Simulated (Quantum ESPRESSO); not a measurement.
# Near-edge structure at the Cd K edge of CdH2O2 (C2), part 2 of 4

Aim: the near-edge shape at the Cd K edge of CdH2O2 (C2), and what the core hole does to it.

Quantum ESPRESSO 7.5; X-ray absorption near-edge structure, plane-wave PAW LDA, one-electron final states by a Lanczos continued fraction.

So far. Step 2 (The field without a hole): The mesh shows a gap of 1.55 eV, so the hole is first treated in a charged cell, without the excited electron. Step 3 (Spectrum without a core hole, Cd atom 1): Main maxima below 30 eV (height): 10.8 eV (1.48) and 22.3 eV (1.05). A K edge sees empty p states on the absorber.

### 6. Supercell with FCH, Cd atom 1

Level of this step: plane-wave PAW DFT, LDA, scalar-relativistic, self-consistent field (Quantum ESPRESSO).

The holes are 5.8 Å apart. The excited electron is left out and a uniform background balances the charge.

Input file scf.in:

```
&control
   calculation='scf', prefix='x', pseudo_dir='../pp', outdir='tmp', tprnfor=.true.
/
&system
   ibrav=0, nat=15, ntyp=4, nbnd=43
   ecutwfc=47, ecutrho=560
   occupations='fixed'
   tot_charge=1
/
&electrons
   conv_thr=1.5e-07, electron_maxstep=120
   mixing_beta=0.5
/
ATOMIC_SPECIES
Cd0 1.0 Cd.lda-n-kjpaw-1sch.UPF
Cd 1.0 Cd.lda-n-kjpaw.UPF
O 1.0 O.lda-n-kjpaw.UPF
H 1.0 H.lda-n-kjpaw.UPF
CELL_PARAMETERS angstrom
  2.69023300 -1.76919100 4.78607400
  -0.42858600 3.53838200 4.78607400
  -3.11881900 -5.30757300 0.00000000
ATOMIC_POSITIONS crystal
Cd0  0.34094067 0.65905933 0.34094067
Cd   0.67427400 0.32572600 0.67427400
Cd   0.00760733 0.99239267 0.00760733
O    0.78145933 0.45448967 0.39467233
O    0.11479267 0.12115633 0.72800567
O    0.44812600 0.78782300 0.06133900
O    0.57070633 0.19334467 0.95749333
O    0.90403967 0.86001133 0.29082667
O    0.23737300 0.52667800 0.62416000
H    0.89047800 0.54000200 0.47544900
H    0.22381133 0.20666867 0.80878233
H    0.55714467 0.87333533 0.14211567
H    0.52179567 0.04772433 0.93682467
H    0.85512900 0.71439100 0.27015800
H    0.18846233 0.38105767 0.60349133
K_POINTS automatic
4 4 4 0 0 0
```

Started as:

```console
OMP_NUM_THREADS=1 mpirun --oversubscribe --bind-to none -np 4 pw.x -nk 4 -in scf.in > scf.out
```

The program printed:

```text
     [... banner and references ...]
[banner, memory and clock lines left out]
G-vector sticks info

     bravais-lattice index     =            0
     lattice parameter (alat)  =      10.9006  a.u.
     unit-cell volume          =    1069.2817 (a.u.)^3
     number of atoms/cell      =           15
     number of atomic types    =            4
     number of electrons       =        78.00
     number of Kohn-Sham states=           43
     kinetic-energy cutoff     =      47.0000  Ry
     charge density cutoff     =     560.0000  Ry
     scf convergence threshold =      1.5E-07
     mixing beta               =       0.5000
     number of iterations used =            8  plain     mixing
     Exchange-correlation= SLA  PZ   NOGX NOGC
                           (   1   1   0   0   0   0   0)

     celldm(1)=  10.900607  celldm(2)=   0.000000  celldm(3)=   0.000000
     celldm(4)=   0.000000  celldm(5)=   0.000000  celldm(6)=   0.000000

     crystal axes: (cart. coord. in units of alat)
               a(1) = (   0.466378  -0.306706   0.829712 )
               a(2) = (  -0.074300   0.613413   0.829712 )
               a(3) = (  -0.540678  -0.920119   0.000000 )

     reciprocal axes: (cart. coord. in units 2 pi/alat)
               b(1) = (  0.924766 -0.543408  0.484557 )
               b(2) = ( -0.924766  0.543408  0.720680 )
               b(3) = ( -0.924766 -0.543408  0.318934 )

     PseudoPot. #1 for Cd:     Pseudo is Projector augmented-wave + core cor, Zval = 13.0

     PseudoPot. #2 for Cd:     Pseudo is Projector augmented-wave + core cor, Zval = 12.0

     ../pp/O.lda-n-kjpaw.UPF
     Pseudo is Projector augmented-wave + core cor, Zval =  6.0
     Shape of augmentation charge: PSQ
[...]
ethr =  3.54E-10,  avg # of iterations =  7.0

     total energy              =   -1356.78229502 Ry
     estimated scf accuracy    <       0.00000028 Ry

     iteration # 15     ecut=    47.00 Ry     beta= 0.50
     Davidson diagonalization with overlap
     ethr =  3.54E-10,  avg # of iterations =  1.8

     End of self-consistent calculation

          k = 0.0000 0.0000 0.0000 (  5807 PWs)   bands (ev):

   -14.1877 -13.7144 -13.6485 -13.4953 -13.4600 -13.2176  -8.9758  -8.9207
    -8.9139  -8.8717  -8.8490  -3.2352  -2.4971  -2.3503  -2.2934  -2.2049
    -1.7975  -1.7798  -1.5747  -1.5397  -1.4060  -1.0532  -0.9821  -0.8738
    -0.5351  -0.4758  -0.0633   0.0868   0.7291   1.6471   1.9182   2.2696
     2.4042   2.5947   2.7523   2.8640   2.9451   3.2961   3.6231   5.0035
     9.0551   9.7860  10.5060

     [... bands of 35 further k-points ...]

     highest occupied, lowest unoccupied level (ev):     3.6446    5.0035

!    total energy              =   -1356.78229494 Ry
     total all-electron energy =    -32474.178648 Ry
     estimated scf accuracy    <       0.00000008 Ry

     The total energy is the sum of the following terms:
     one-electron contribution =    -194.92957139 Ry
     hartree contribution      =     156.29177156 Ry
     xc contribution           =    -115.56930146 Ry
     ewald contribution        =    -352.10184932 Ry
     one-center paw contrib.   =    -850.47334432 Ry

     convergence has been achieved in  15 iterations

     Forces acting on atoms (cartesian axes, Ry/au):

     atom    1 type  1   force =    -0.00035101   -0.00058998   -0.00012154
     atom    2 type  2   force =     0.00020019   -0.00187732    0.00040338
     atom    3 type  2   force =     0.00007044   -0.00209256   -0.00036342
[...]
atom   14 type  4   force =     0.00206409   -0.00148447   -0.01060265
     atom   15 type  4   force =     0.00548321    0.00497864   -0.01056340

     Total force =     0.122452     Total SCF correction =     0.000540

     XML data file, charge density, pseudopotentials, collected wavefunctions
```

Elapsed: 92 s, on 4 MPI ranks of AMD EPYC 7R43, shared host; peak memory 0.38 GiB.

Energy with the hole: -441833.709 eV, cores included.

### 7. Spectrum with FCH, Cd atom 1

The Lanczos recursion gives the spectrum without computing empty bands; each polarisation needs a run of its own on the full k mesh. xe0 is set between filled and empty states, and states below it are cut. The file of filecore holds the core orbital, taken from the hole-free data set.

Input file xspectra.in:

```
&input_xspectra
   calculation='xanes_dipole', edge='K'
   prefix='x', outdir='tmp', xiabs=1, xe0=4.3241
   xonly_plot=.false., x_save_file='xanes.sav'
   xniter=3000, xcheck_conv=20, xerror=0.005
   xcoordcrys=.false., xepsilon(1)=1, xepsilon(2)=0, xepsilon(3)=0
/
&plot
   xnepoint=501, xemin=-10, xemax=70, terminator=.true., cut_occ_states=.true.
   xgamma=0.4
/
&pseudos
   filecore='../Cd.wfc'
/
&cut_occ
   cut_desmooth=0.1, cut_stepl=0.05, cut_stepu=0.05, cut_ierror=1e-5
/
4 4 4 0 0 0
```

xspectra_1.in, as its differences from xspectra.in of step 7:

```diff
@@ -5,3 +5,3 @@
    xniter=3000, xcheck_conv=20, xerror=0.005
-   xcoordcrys=.false., xepsilon(1)=1, xepsilon(2)=0, xepsilon(3)=0
+   xcoordcrys=.false., xepsilon(1)=0, xepsilon(2)=1, xepsilon(3)=0
 /
```

xspectra_2.in, as its differences from xspectra_1.in of step 7:

```diff
@@ -5,3 +5,3 @@
    xniter=3000, xcheck_conv=20, xerror=0.005
-   xcoordcrys=.false., xepsilon(1)=0, xepsilon(2)=1, xepsilon(3)=0
+   xcoordcrys=.false., xepsilon(1)=0, xepsilon(2)=0, xepsilon(3)=1
 /
```

Started as:

```console
OMP_NUM_THREADS=1 mpirun --oversubscribe --bind-to none -np 4 xspectra.x -nk 4 -in xspectra.in > xspectra.out
```

The program printed:

```text
     [... banner and references ...]
Reading input_file

     calculation: xanes_dipole

     xepsilon  [cartesian coordinates]:   1.000000   0.000000   0.000000

     xonly_plot: FALSE
        => complete calculation: Lanczos + spectrum plot

     filecore (core-wavefunction file): ../Cd.wfc

     main plot parameters:
        cut_occ_states: TRUE
        gamma_mode:  constant
        -> using xgamma [eV]:  0.40
        xemin [eV]: -10.00
        xemax [eV]:  70.00
        xnepoint:  501
        xe0 [eV]:   4.324100 (energy zero read in input file)

     WARNING: variable ef_r is obsolete

                      Reading SCF save directory: x.save

     tmp/x.save/

     Exchange-correlation= PZ
                           (   1   1   0   0   0   0   0)

     G-vector sticks info

                           Getting the Fermi energy

     From SCF save directory:
        ehomo [eV]:    3.6446 (highest occupied level)
        elumo [eV]:    5.0035 (lowest occupied level)
        ef    [eV]:    3.6446

     -> ef (in eV) will be written in x_save_file

                           Energy zero of the spectrum

     -> ef will NOT be used as energy zero of the spectrum
       (because xe0 read in input file)

     G-vector sticks info

     bravais-lattice index     =            0
     lattice parameter (alat)  =      10.9006  a.u.
     unit-cell volume          =    1069.2817 (a.u.)^3
     number of atoms/cell      =           15
     number of atomic types    =            4
     number of electrons       =        78.00
     number of Kohn-Sham states=           43
     kinetic-energy cutoff     =      47.0000  Ry
     charge density cutoff     =     560.0000  Ry
     Exchange-correlation= PZ
                           (   1   1   0   0   0   0   0)

     celldm(1)=  10.900607  celldm(2)=   0.000000  celldm(3)=   0.000000
     celldm(4)=   0.000000  celldm(5)=   0.000000  celldm(6)=   0.000000

     crystal axes: (cart. coord. in units of alat)
               a(1) = (   0.466378  -0.306706   0.829712 )
               a(2) = (  -0.074300   0.613413   0.829712 )
               a(3) = (  -0.540678  -0.920119   0.000000 )

     reciprocal axes: (cart. coord. in units 2 pi/alat)
               b(1) = (  0.924766 -0.543408  0.484557 )
               b(2) = ( -0.924766  0.543408  0.720680 )
               b(3) = ( -0.924766 -0.543408  0.318934 )

     PseudoPot. #1 for Cd:     Pseudo is Projector augmented-wave + core cor, Zval = 13.0

     PseudoPot. #2 for Cd:     Pseudo is Projector augmented-wave + core cor, Zval = 12.0

     ../pp/O.lda-n-kjpaw.UPF
     Pseudo is Projector augmented-wave + core cor, Zval =  6.0
     Shape of augmentation charge: PSQ
     Using radial grid of 1095 points,  4 beta functions with:
                l(1) =   0
                l(2) =   0
                l(3) =   1
                l(4) =   1
     Q(r) pseudized with 0 coefficients

     ../pp/H.lda-n-kjpaw.UPF
     Pseudo is Projector augmented-wave, Zval =  1.0
     Shape of augmentation charge: PSQ
     Using radial grid of  929 points,  2 beta functions with:
                l(1) =   0
                l(2) =   0
     Q(r) pseudized with 0 coefficients

     atomic species   valence    mass     pseudopotential
     Cd0              13.00     1.00000     Cd( 1.00)
     Cd               12.00     1.00000     Cd( 1.00)
     O                 6.00     1.00000     O ( 1.00)
     H                 1.00     1.00000     H ( 1.00)

     No symmetry found

   Cartesian axes

     site n.     atom                  positions (alat units)
         1        Cd0    tau(   1) = (  -0.0742995  -0.0139993   0.8297124  )
         2        Cd     tau(   2) = (  -0.0742995  -0.6274122   0.8297124  )
         3        Cd     tau(   3) = (  -0.0742995   0.5994136   0.8297124  )
         4        O      tau(   4) = (   0.1172966  -0.3240344   1.0254822  )
         5        O      tau(   5) = (  -0.3490814  -0.6307409   0.1957698  )
         6        O      tau(   6) = (   0.1172966   0.2893785   1.0254822  )
[...]
k(   62) = (  -0.2311914  -0.1358519   0.9836612), wk =   0.0312500
        k(   63) = (  -0.4623828  -0.2717039   1.0633948), wk =   0.0312500
        k(   64) = (  -0.6935742  -0.4075558   1.1431283), wk =   0.0312500

     Dense  grid:   239285 G-vectors     FFT dimensions: (  90,  90,  90)

     Smooth grid:    46605 G-vectors     FFT dimensions: (  48,  50,  54)

     The potential is recalculated from file :
     tmp/x.save/charge-density

     Starting wfcs are   57 atomic wfcs
     Checking if some PAW data can be deallocated...

               Reading core wavefunction file for the absorbing atom

     ../Cd.wfc successfully read

                              Attributing the PAW radii
                     for the absorbing atom [units: Bohr radius]

        PAW proj 1: r_paw(l= 0)= 3.45  (1.5*r_cut)
        PAW proj 2: r_paw(l= 0)= 3.45  (1.5*r_cut)
        PAW proj 3: r_paw(l= 1)= 3.45  (1.5*r_cut)
        PAW proj 4: r_paw(l= 1)= 3.45  (1.5*r_cut)
        PAW proj 5: r_paw(l= 2)= 2.70  (1.5*r_cut)
        PAW proj 6: r_paw(l= 2)= 2.70  (1.5*r_cut)

        NB: The calculation will not necessary use all these r_paw values.
            - For a edge in the electric-dipole approximation,
              only the r_paw(l=1) values are used.
            - For a K edge in the electric-quadrupole approximation,
              only the r_paw(l=2) values are used.

            - For a L2 or L3 edge in the electric-quadrupole approximation,

              all projectors (s, p and d) are used.

     init_gipaw_1: projectors nearly linearly dependent:
     ntyp =  4, l/n1/n2 =  0 2 1  0.99769426

                          Starting XANES calculation
                     in the electric dipole approximation

     Method of calculation based on the Lanczos recursion algorithm
        - STEP 1: Construction of a kpoint-dependent Lanczos basis,
          in which the Hamiltonian is tridiagonal (each 'iter'
          corresponds to the calculation of one more Lanczos vector)
        - STEP 2: Calculation of the cross-section as a continued fraction
          averaged over the k-points.

     ... Begin STEP 1 ...

        Radial transition matrix element(s) used in the calculation of the
        initial vector of the Lanczos basis (|tilde{phi}_abs> normalized)
        | For PAW proj. (l=1) #1: radial matrix element =   0.001249206
        | For PAW proj. (l=1) #2: radial matrix element =   0.002723848

NB: the    16 k-point are not all listed below because npool=  4
        |-------------------------------------------------------------
        ! k-point #     1:  ( 0.0000,  0.0000,  0.0000),  0.0312,   1
        |-------------------------------------------------------------
 okvan= T
        |   Norm of the initial Lanczos vector: 0.18798236E-02
        |   Estimated error at iter     20:   1.01006950
        |   Estimated error at iter     40:   0.35135843
        |   Estimated error at iter     60:   0.21617963
        |   Estimated error at iter     80:   0.25782925
        |   Estimated error at iter    100:   0.23237613
[...]
!   => CONVERGED at iter    480 with error=  0.00452962
        |-------------------------------------------------------------
        ! k-point #     2:  (-0.2312, -0.1359,  0.0797),  0.0312,   1
        |-------------------------------------------------------------
 okvan= T
        |   Norm of the initial Lanczos vector: 0.18798160E-02
[...]
!   => CONVERGED at iter    640 with error=  0.00391746
        |-------------------------------------------------------------
     [... 13 further k-points ...]
        ! k-point #    16:  (-1.3871,  0.0000,  0.7797),  0.0312,   1
        |-------------------------------------------------------------
 okvan= T
        |   Norm of the initial Lanczos vector: 0.18798252E-02
[...]
|   Estimated error at iter    560:   0.00801880
        |   Estimated error at iter    580:   0.01033075
        |   Estimated error at iter    600:   0.00873219
        !   => CONVERGED at iter    620 with error=  0.00378280

     Results of STEP 1 successfully written in x_save_file
     x_save_file name:
     ->  xanes.sav
     x_save_file version:  2

     ... End STEP 1 ...

     ... Begin STEP 2 ...

     The spectrum is calculated using the following parameters:
        xe0 [eV]:    4.3241
        the occupied states are elimintate from the spectrum
        xemin [eV]: -10.00
        xemax [eV]:  70.00
        xnepoint:  501
        constant broadening parameter [eV]:    0.400
        Core level energy [eV]: -0.2671E+05
         (from electron binding energy of neutral atoms in X-ray data booklet)

     Cross-section successfully written in xanes.dat

     ... End STEP 2 ...

                                END JOB XSpectra
```

Wall time 2.2 min (4 MPI ranks); peak memory 0.29 GiB.

The Cd K spectrum, Cd atom 1, full core hole (charged cell) (energy from the lowest empty level; intensity scaled to a mean of 1 over the first 20 eV; folded afterwards to Lorentzian half width 3.64 eV; the points at xe0, where the cut of filled states can leave a spike, are interpolated; polarised curves are means over the symmetry-equivalent atoms):

```
E (eV)  isotropic  ε ∥ x  ε ∥ y  ε ∥ z
  -2.0       0.25   0.23   0.25   0.28
  -1.4       0.28   0.25   0.28   0.31
  -0.8       0.31   0.28   0.31   0.35
  -0.2       0.35   0.31   0.34   0.39
   0.4       0.39   0.35   0.38   0.45
   1.0       0.45   0.39   0.43   0.51
   1.6       0.51   0.44   0.49   0.58
   2.2       0.58   0.50   0.56   0.67
   2.8       0.66   0.57   0.64   0.76
   3.4       0.75   0.65   0.73   0.86
   4.0       0.85   0.74   0.84   0.96
   4.6       0.95   0.84   0.95   1.06
   5.2       1.05   0.95   1.06   1.14
   5.8       1.15   1.07   1.18   1.21
   6.4       1.24   1.19   1.29   1.25
   7.0       1.33   1.30   1.38   1.29
   7.6       1.39   1.41   1.46   1.31
   8.2       1.44   1.50   1.51   1.31
   8.8       1.46   1.56   1.53   1.30
   9.4       1.46   1.59   1.52   1.28
  10.0       1.43   1.58   1.48   1.24
  10.6       1.38   1.53   1.42   1.20
  11.2       1.31   1.45   1.34   1.15
  11.8       1.24   1.36   1.25   1.10
  12.4       1.16   1.26   1.16   1.06
  13.0       1.09   1.16   1.08   1.02
  13.6       1.03   1.08   1.02   0.99
  14.2       0.98   1.01   0.96   0.96
  14.8       0.94   0.96   0.91   0.94
  15.4       0.91   0.92   0.88   0.92
  16.0       0.89   0.90   0.86   0.90
  16.6       0.87   0.88   0.84   0.89
  17.2       0.86   0.87   0.83   0.88
  17.8       0.86   0.86   0.82   0.88
  18.4       0.85   0.86   0.82   0.88
  19.0       0.86   0.86   0.82   0.89
  19.6       0.86   0.86   0.82   0.89
  20.2       0.87   0.87   0.83   0.90
  20.8       0.87   0.87   0.83   0.91
  21.4       0.87   0.87   0.84   0.92
  22.0       0.88   0.86   0.84   0.93
  22.6       0.87   0.85   0.84   0.94
  23.2       0.87   0.83   0.83   0.94
  23.8       0.86   0.81   0.83   0.93
  24.4       0.85   0.79   0.82   0.93
  25.0       0.83   0.78   0.81   0.91
  25.6       0.82   0.76   0.81   0.89
  26.2       0.81   0.75   0.80   0.87
  26.8       0.80   0.74   0.80   0.85
  27.4       0.79   0.74   0.79   0.83
  28.0       0.78   0.74   0.79   0.81
  28.6       0.77   0.74   0.79   0.79
  29.2       0.77   0.74   0.80   0.78
  29.8       0.77   0.74   0.80   0.78
  30.4       0.77   0.75   0.80   0.77
  31.0       0.78   0.75   0.81   0.78
  31.6       0.78   0.76   0.81   0.78
```

Main maxima below 30 eV (height): 9.0 eV (1.47). 

### 8. Spectrum with FCH, other settings, Cd atom 1

Another set-up is tried: terminator from yes to no and limit of Lanczos steps from 3000 to 60.

Input file xspectra.in:

```
&input_xspectra
   calculation='xanes_dipole', edge='K'
   prefix='x', outdir='tmp', xiabs=1, xe0=4.3241
   xonly_plot=.false., x_save_file='xanes.sav'
   xniter=60, xcheck_conv=20, xerror=0.005
   xcoordcrys=.false., xepsilon(1)=1, xepsilon(2)=0, xepsilon(3)=0
/
&plot
   xnepoint=501, xemin=-10, xemax=70, terminator=.false., cut_occ_states=.true.
   xgamma=0.4
/
&pseudos
   filecore='../Cd.wfc'
/
&cut_occ
   cut_desmooth=0.1, cut_stepl=0.05, cut_stepu=0.05, cut_ierror=1e-5
/
4 4 4 0 0 0
```

The program printed:

```text
     [... banner and references ...]
Reading input_file

     calculation: xanes_dipole

     xepsilon  [cartesian coordinates]:   1.000000   0.000000   0.000000

     xonly_plot: FALSE
        => complete calculation: Lanczos + spectrum plot

     filecore (core-wavefunction file): ../Cd.wfc

     main plot parameters:
        cut_occ_states: TRUE
        gamma_mode:  constant
        -> using xgamma [eV]:  0.40
        xemin [eV]: -10.00
        xemax [eV]:  70.00
        xnepoint:  501
        xe0 [eV]:   4.324100 (energy zero read in input file)

[...]
x_save_file name:
     ->  xanes.sav
     x_save_file version:  2

     ... End STEP 1 ...

     ... Begin STEP 2 ...

     The spectrum is calculated using the following parameters:
        xe0 [eV]:    4.3241
        the occupied states are elimintate from the spectrum
        xemin [eV]: -10.00
        xemax [eV]:  70.00
        xnepoint:  501
        constant broadening parameter [eV]:    0.400
        Core level energy [eV]: -0.2671E+05
         (from electron binding energy of neutral atoms in X-ray data booklet)

     Cross-section successfully written in xanes.dat

     ... End STEP 2 ...

                                END JOB XSpectra
```

Wall time 29 s (4 MPI ranks); peak memory 0.29 GiB.

The run stopped without converging, so none of its numbers is a property of the system.

The fault put into the input: a short continued fraction without a terminator.

The first core-hole run, which has the sound setting, is the one that is kept.

(Part 2 of 4 ends here.)

[Banner, clock and machine lines of the logs are left out without a mark of their own.]

[Logs are printed without paths, hosts, clocks, repeated set-up lines and the standing remarks that a program may print on its own settings, such as how far it seeks lower states.]

[Hosts, paths, dates, database ids (printed as entryN), source tags and the programs' standing remarks are cut or masked in the printed files.]

[Lists of maxima count a maximum above −3 eV only where it reaches 4 % of the highest in the window and stands out from its surroundings by 2 % of it (1.5 % where it reaches 55 %); shoulders and weaker maxima are passed over, and of the rest the first, up to two pre-edge ones and the few strongest are named.]
